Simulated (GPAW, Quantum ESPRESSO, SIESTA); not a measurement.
## zincblende ZnSe: electronic free energy of the static lattice less the lowest against volume, fitted and tested on a withheld row

System: zincblende ZnSe, 1 Zn and 1 Se in the cell, space group F-43m.

Method: Kohn-Sham DFT, PBE, GBRV 1.5 ultrasoft pseudopotentials, plane waves (Quantum ESPRESSO 7.5). Settings shared by all rows: setting pp gbrv-pbe-1.5, setting xc PBE, setting ecut 45, setting ecutrho 270, setting stress on, setting alpha 0.7, setting mix plain, setting width 0.01, setting sym 1, setting ε 1.00e-8, setting k (7, 7, 7), 7×7×7 k-mesh.

Each row is one run; the cell is scaled evenly and the fractional positions agree within 0.0002.

Results; the value marked ? is withheld (times on 2 MPI ranks of Arm Neoverse V2, shared host):

```csv
volume (Å³/atom),electronic free energy of the static lattice less the lowest (meV/atom),time
21.749,?,4.5 s
22.221,15.85,6.1 s
22.694,6.56,6.1 s
23.167,1.44,6.2 s
23.64,0.00,6.5 s
24.113,1.93,6.6 s
24.586,6.74,7.8 s
25.058,14.25,7.9 s
25.531,24.16,8 s
```

What electronic free energy of the static lattice less the lowest should the row at volume = 21.749 Å³/atom hold? Fit a suitable law to the other rows.

**Law.** Energy against volume follows the Birch–Murnaghan form, which is a polynomial in the Eulerian strain: third order, a cubic in t = (V/23.64)^(−2/3) − 1. In symbols, E = c0 + c1 t + c2 t² + c3 t³, with electronic free energy of the static lattice less the lowest in meV/atom.

**Fit.** Least squares on 8 rows gives c0 = 0.0095465, c1 = -21.9063, c2 = 9338.23 and c3 = 2440.65.

```csv
volume (Å³/atom),t,computed,fit,computed − fit
22.221,0.042132,15.85,15.845,0.005
22.694,0.0276,6.56,6.570,-0.010
23.167,0.013565,1.44,1.437,0.003
23.64,0,0.00,0.010,-0.010
24.113,-0.01312,1.93,1.899,0.031
24.586,-0.025819,6.74,6.758,-0.018
25.058,-0.038091,14.25,14.258,-0.008
25.531,-0.050008,24.16,24.153,0.007
```

The slope vanishes at t = 0.001172, so the minimum lies at V = 23.64 × (1 + t)^(−3/2) = 23.6 Å³/atom. There B = V d²E/dV² = (4/9)(1 + t)² (d²E/dt²) / V = 56.5 GPa.

**Prediction.** At volume = 21.749 Å³/atom, t = 0.057155, so the law predicts 29.719 meV/atom. The computed value is 29.78 meV/atom, 0.061 above the prediction. The row lies beyond the fitted rows, so this is an extrapolation. The miss is 4.3 times the rms residual of the fit, 0.014.

[Logs are printed without paths, hosts, clocks, repeated set-up lines and the standing remarks that a program may print on its own settings, such as how far it seeks lower states.]

[Hosts, paths, dates, database ids (printed as entryN), source tags and the programs' standing remarks are cut or masked in the printed files.]
